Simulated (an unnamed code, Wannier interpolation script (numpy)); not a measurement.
# honeycomb Bi sheet capped with H on both sides: spin Hall conductivity from Wannier functions

Wanted: a Wannier model of honeycomb Bi sheet capped with H on both sides with spin–orbit coupling and its spin Hall conductivity.

Main program and level: unnamed code; PBE, plane waves, spinors with spin–orbit coupling; Wannier interpolation.

### 1. The structure

The cell holds 4 atoms: 2 Bi and 2 H. Its edges and angles: a = 5.428 Å, b = 5.428 Å, c = 16.730 Å, α = 90.0°, β = 90.0°, γ = 120.0°. own sheet built from covalent radii, 13 A of vacuum; start for a relaxation. Vacuum lies along c.

 

### 2. Coarse relaxation

The built sheet is only a guess, so atoms and in-plane cell are relaxed first, cheaply: no spin–orbit coupling and a coarse mesh. The height of the cell is held.

The input, input.yaml:

```yaml
crystal:
  lattice:
    - [5.4275, 0.0, 0.0]
    - [-2.71375, 4.700353, 0.0]
    - [0.0, 0.0, 16.73]
  atoms:
    - { symbol: Bi, position: [0.33333333, 0.66666667, 0.50448296] }
    - { symbol: Bi, position: [0.66666667, 0.33333333, 0.49551704] }
    - { symbol: H, position: [0.33333333, 0.66666667, 0.61147639] }
    - { symbol: H, position: [0.66666667, 0.33333333, 0.38852361] }
kpoints:
  mp_grid: { grid: [4, 4, 1] }
scf:
  occupations: { method: fermi_dirac, width: 0.05 }
  max_iter: 100
hamiltonian:
  xc: pbe
relax:
  adjacent_minimum: "off"
  f_tol: 0.05
  max_steps: 40
  cell: { fix: [c, alpha, beta] }
```

The run is started by

```
$ dft run input.yaml --threads 4 --pin off --max-ram 10240MiB --backend cpu --events-out ev --progress --plain --runs-dir out
```

Numbers of over 12 decimals in the logs are rounded to 6 here.

The program printed:

```text
Engine: dft, aarch64-unknown-linux-gnu
Pseudopotentials: kind: paw
Pseudopotential: Bi, paw, valence charge 15, recommended cutoff 420 eV (normal), Bi.paw
Pseudopotential: H, paw, valence charge 1, recommended cutoff 420 eV (normal), H.paw
Functional definition: PBE
  parameter kappa = 0.804
  parameter beta = 0.066725
  exchange = pbe_x(kappa = kappa, mu = beta*pi^2/3)
[...]
cell:  # Å, volume = 441.0437 Å³
    - [5.517312, 0.0, 0]
    - [-2.758656, 4.778132, 0]
    - [0, 0, 16.73]
  atoms:
    - { symbol: Bi, position: [0.333333, 0.666667, 0.497324] }
    - { symbol: Bi, position: [0.666667, 0.333333, 0.502676] }
    - { symbol: H, position: [0.333333, 0.666667, 0.605692] }
    - { symbol: H, position: [0.666667, 0.333333, 0.394308] }
[key lines of the parts left out:]
SCF converged after 6 iterations
Free energy (F): -24823.707021 eV
Fermi energy:    -1.578351 eV
P = ⅓ Tr σ = -0.0047 GPa (-0.047 kbar)
```

The job ended after 3.4 s (4 threads of Arm Neoverse V2, shared host; peak memory 0.57 GiB; 12 s of CPU time).

Step by step:

```csv
step,energy less that of the first step (eV),largest force component (eV/Å),pressure (GPa),volume (Å³)
1,0.0000,0.5933,0.37,426.80
2,-0.0297,0.5972,-0.12,435.25
3,-0.0605,0.0948,0.05,435.41
4,-0.0628,0.0113,0.03,438.52
5,-0.0630,0.0018,-0.01,441.04
6*,-0.0642,0.0021,0.00,441.04
```

Relaxation steps marked * repeat the geometry before them on a plane-wave basis chosen anew for their cell, so energy and pressure can jump there.

Forces are held to the 12 operations that the run works with; a distortion that breaks them can't arise in this run.

```csv
cell as run,before,after,change
a (Å),5.428,5.517,+1.7 %
b (Å),5.428,5.517,+1.7 %
```

The atoms that moved most (Å, along periodic axes as changes of fractional coordinates times the final cell, across vacuum about the mean position):

```csv
atom,dx,dy,dz,length
Bi1,0.000,0.000,-0.120,0.120
Bi2,0.000,0.000,0.120,0.120
H4,0.000,0.000,0.097,0.097
H3,0.000,0.000,-0.097,0.097
```

Final coordinates:

```xyz
4
Lattice="5.5173 0.0000 0.0000 -2.7587 4.7781 0.0000 0.0000 0.0000 16.7300" Properties=species:S:1:pos:R:3
Bi    0.0000    3.1854    8.3202
Bi    2.7587    1.5927    8.4098
H     0.0000    3.1854   10.1332
H     2.7587    1.5927    6.5968
```

### 3. Relaxation

A finer mesh and a tighter force limit carry the relaxation on; a new start also renews the basis for the changed cell.

The input, input.yaml:

```yaml
crystal:
  lattice:
    - [5.5173117626, 0.0, 0.0]
    - [-2.7586558813, 4.778132147, 0.0]
    - [0.0, 0.0, 16.73]
  atoms:
    - { symbol: Bi, position: [0.3333333333, 0.6666666667, 0.4973243715] }
    - { symbol: Bi, position: [0.6666666667, 0.3333333333, 0.5026756285] }
    - { symbol: H, position: [0.3333333333, 0.6666666667, 0.6056920664] }
    - { symbol: H, position: [0.6666666667, 0.3333333333, 0.3943079336] }
kpoints:
  mp_grid: { grid: [5, 5, 1] }
scf:
  occupations: { method: fermi_dirac, width: 0.05 }
  max_iter: 100
hamiltonian:
  xc: pbe
relax:
  adjacent_minimum: "off"
  f_tol: 0.01
  max_steps: 60
  cell: { fix: [c, alpha, beta] }
```

The program printed:

```text
[...]
Crystal: 4 atoms, lattice volume = 441.044 Å³
Basis set: ecut = 420 eV, 8629 PW (Γ), exchange–correlation on 80×80×240 points (8 copies of the dense FFT grid, shifted against one another)
Bands: 20, of which v1, the nominal top of the filled ones, is band 16 counted from 1 (15 counted from 0)
Symmetry: 12 space group operations
[...]
k-points: 5 of 25
[...]
--- Relaxed structure (1 steps of the walk, 1 accepted, 1 SCFs on fresh bases) ---
[...]
cell:  # Å, volume = 441.0437 Å³
    - [5.517312, 0.0, 0.0]
    - [-2.758656, 4.778132, 0.0]
    - [0.0, 0.0, 16.73]
  atoms:
    - { symbol: Bi, position: [0.333333, 0.666667, 0.4973243715] }
    - { symbol: Bi, position: [0.666667, 0.333333, 0.5026756285] }
    - { symbol: H, position: [0.333333, 0.666667, 0.6056920664] }
    - { symbol: H, position: [0.666667, 0.333333, 0.3943079336] }
[key lines of the parts left out:]
SCF converged after 4 iterations
Free energy (F): -24823.733034 eV
Fermi energy:    -1.527308 eV
P = ⅓ Tr σ = -0.0325 GPa (-0.325 kbar)
```

Elapsed: 1.4 s, on 4 threads; peak memory 0.62 GiB; 4.7 s of CPU time.

Little changed from the start: no atom moved by 0.005 Å and no cell edge by 0.1 %.

The relaxations use PAW potentials, the runs below norm-conserving ones.

### 4. SCF on spinors

Without spin–orbit coupling the spin Hall conductivity of a non-magnetic crystal vanishes, so the run uses two-component states. It also sets the energy scale for the windows of the Wannier step. A path through the zone is solved too, as a test for the model.

Changes to input.yaml since step 3:

```diff
@@ -12,11 +12,25 @@
   mp_grid: { grid: [5, 5, 1] }
+  band_path:
+    path:
+      - [0.0, 0.0, 0.0]
+      - [0.5, 0.0, 0.0]
+      - [0.3333333333, 0.3333333333, 0.0]
+      - [0.0, 0.0, 0.0]
+    npoints: 15
 scf:
   occupations: { method: fermi_dirac, width: 0.05 }
-  max_iter: 100
+  n_extra_bands: 10
+  max_iter: 120
 hamiltonian:
   xc: pbe
-relax:
-  adjacent_minimum: "off"
-  f_tol: 0.01
-  max_steps: 60
-  cell: { fix: [c, alpha, beta] }
+  pseudopotentials: { kind: nc_fr }
+magnetization:
+  noncollinear: true
+  spin_orbit: true
+basis:
+  ecutwfc: 780.0
+output:
+  write_bands: true
+  eigenvalues: true
+checkpoint:
+  write: ck
```

The program printed:

```text
Warning: basis.ecutwfc = 780 eV is below the records' recommended 979.609905 eV, and the density's cutoff is lower with it unless basis.ecutrho_ratio is high enough to keep the records' density cutoff: compare with a run at a higher cutoff
[...]
non-collinear run that drives no moment, with spin-orbit: no starting moment large enough to seed its density (crystal.atoms[].spin), no starting occupations that ask for one, no magnetisation constraint and no magnetic field, so the semilocal B_xc is pinned to zero
Crystal: 4 atoms, lattice volume = 441.044 Å³
Basis set: ecut = 780 eV, 21869 PW (Γ)
Bands: 42, of which v1, the nominal top of the filled ones, is band 32 counted from 1 (31 counted from 0)
Symmetry: 12 space group operations + 12 with time reversal
[...]
k-points: 5 of 25
Projection manifold: j_resolved (fully-relativistic pseudo-atomic orbitals)
[...]
SCF iter   1: F=—  HF=-4474.638004 eV  |F-HF|=—  |Δ(HF+E_count)|=         —  Δρ=1.88e-2  dr2=1.69e0  dr2_m=0.00e0 (ungated)  ethr=3.10e-3  |M|=0.00e0 ∫|m|=0.00e0 μB  |m|>n=0.0e0 m-floor=0.0e0 τ_xc=0.0e0  β_m=0.30  ⟨swp⟩=13.8  Hψ=697  notcnv=0
[...]
spin=Noncollinear: Resta preconditioning applied to the charge; magnetization (m_x, m_y, m_z) channels mix plain (no charge-response kernel on spin).
SCF iter   2: F=—  HF=-4474.262054 eV  |F-HF|=—  |Δ(HF+E_count)|=   3.76e-1  Δρ=1.08e-2  dr2=5.56e-1  dr2_m=0.00e0 (ungated)  ethr=3.10e-3  |M|=0.00e0 ∫|m|=0.00e0 μB  |m|>n=0.0e0 m-floor=0.0e0 τ_xc=0.0e0  β_m=0.49  ⟨swp⟩=2.8  Hψ=166  notcnv=0  defer=6
[...]
SCF iter   8: F=-4474.081004 eV  HF=-4474.081004 eV  |F-HF|=6.55e-9  |Δ(HF+E_count)|=   1.27e-7  Δρ=1.15e-6  dr2=5.39e-9  dr2_m=0.00e0 (ungated)  ethr=3.13e-10  |M|=0.00e0 ∫|m|=0.00e0 μB  |m|>n=0.0e0 m-floor=0.0e0 τ_xc=0.0e0  ⟨swp⟩=14.0  Hψ=402  notcnv=0
SCF 1 converged in 8 iterations: F = -4474.081004 eV  dr2 = 5.39e-9
NSCF: frozen V_eff on 46 k-points
SCF converged after 8 iterations
Magnetization: |M| = 0.0000 μB,  M = (+0.0000, +0.0000, +0.0000) μB
Absolute magnetization: 0.0000 μB (∫|m|)
  site 0: m = (+0.0000, +0.0000, +0.0000) μB, |m| = 0.0000 μB  (R = 0.75 Å)
  site 1: m = (+0.0000, +0.0000, +0.0000) μB, |m| = 0.0000 μB  (R = 0.75 Å)
  site 2: m = (+0.0000, +0.0000, +0.0000) μB, |m| = 0.0000 μB  (R = 0.75 Å)
  site 3: m = (+0.0000, +0.0000, +0.0000) μB, |m| = 0.0000 μB  (R = 0.75 Å)
Free energy (F): -4474.081004 eV
[...]
Internal energy: -4474.081004 eV  (E = F + TS)
E sigma→0 (E₀):  -4474.081004 eV
Entropy (-TS):   -0.000000 eV (-0.000 meV/atom)
Fermi energy:    -1.794262 eV
[...]
--- Band table (eV; the first three rows and the last of 5) ---
  k-point 0: bands = [... 28 lower, -3.9377, -3.9377, -3.2848, -3.2848, -1.1188, -1.1188, 0.0802, 0.0802, ... 6 higher]
  k-point 1: bands = [... 28 lower, -4.0229, -4.0229, -3.3758, -3.3758, -0.6945, -0.6945, 0.2631, 0.2631, ... 6 higher]
  k-point 2: bands = [... 28 lower, -4.2933, -4.2933, -3.3494, -3.3494, 0.0990, 0.0990, 0.9422, 0.9422, ... 6 higher]
  k-point 4: bands = [... 28 lower, -4.6475, -4.6475, -2.5592, -2.5592, -0.4165, -0.4165, 1.0934, 1.0934, ... 6 higher]
```

Elapsed: 67 s, on 4 threads; peak memory 3.5 GiB.

Read from the output:

```
Fermi energy                      : -1.794 eV
gap, the smaller of mesh and path : 1.004 eV
```

The run, held to time reversal, converged; its Fermi energy lies at -1.79 eV on this program's zero.

The cutoff lies under the one recommended for these potentials, to save time; total energies need not be converged at it.

### 5. Topological invariants

The run restarts from the converged density, follows the filled states over planes of the zone, and reads parities where the symmetry of the state allows it.

input.yaml, the sections that differ from step 4:

```yaml
kpoints:
  mp_grid: { grid: [5, 5, 1] }
checkpoint:
  read: ck
output:
  topological_invariants: true
# crystal, scf, hamiltonian, magnetization, basis: as in step 4
```

The program printed:

```text
[...]
Crystal: 4 atoms, lattice volume = 441.044 Å³
Basis set: ecut = 780 eV, 21869 PW (Γ)
Bands: 42, of which v1, the nominal top of the filled ones, is band 32 counted from 1 (31 counted from 0)
Symmetry: 12 space group operations + 12 with time reversal
[...]
k-points: 5 of 25
[...]
--- Topological invariants of the lowest 32 bands, as many as the electrons (of this functional, at the state reached) ---
  two sampled axes: the sheet's index is ν = 1
  bands 32 and 33 are separated throughout the plane, as estimated from the states at the SCF's k-points
  smallest direct gap kept (no minimum is searched for): 1.3419 eV, known to 6.9e-4 eV, at k = (0.3354, 0.3354, 0.0000) in reciprocal vectors
  plane       ν
  k3 = 0      1
[key lines of the parts left out:]
Converged-ψ floor refinement (derivative, response, wavefunction or occupation consumer): ⟨swp⟩=7.0  Hψ=908  notcnv=0
SCF converged after 3 iterations
Magnetization: |M| = 0.0000 μB,  M = (+0.0000, +0.0000, +0.0000) μB
Free energy (F): -4474.081004 eV
Fermi energy:    -1.794250 eV
```

Wall time 47 s (4 threads); peak memory 2.7 GiB.

Planes of the zone:

```csv
normal,place,result
b3,centre,ν = 1
```

Odd-parity filled bands at the time-reversal-invariant points:

```csv
k,odd bands
"(0.0, 0.0, 0.0)",14
"(0.0, 0.5, 0.0)",16
"(0.5, 0.0, 0.0)",16
"(0.5, 0.5, 0.0)",16
```

The Z₂ index is 1: the filled bands are those of a quantum spin Hall system, with protected edge states across the direct gap.

(Continued in part 2 of 2.)

[Logs and program files are shortened in this print: banners, set-up blocks, solver, clock and traceback lines can be left out without a mark of their own.]

[Logs are printed without paths, hosts, clocks, repeated set-up lines and the standing remarks that a program may print on its own settings, such as how far it seeks lower states.]

[Hosts, paths, dates, database ids (printed as entryN), source tags and the programs' standing remarks are cut or masked in the printed files.]

[Where a cell is said to come from a database of computed structures, the database is the Materials Project.]

[Lattice constants of own cells that a recipe calls measured were typed without a cited source.]
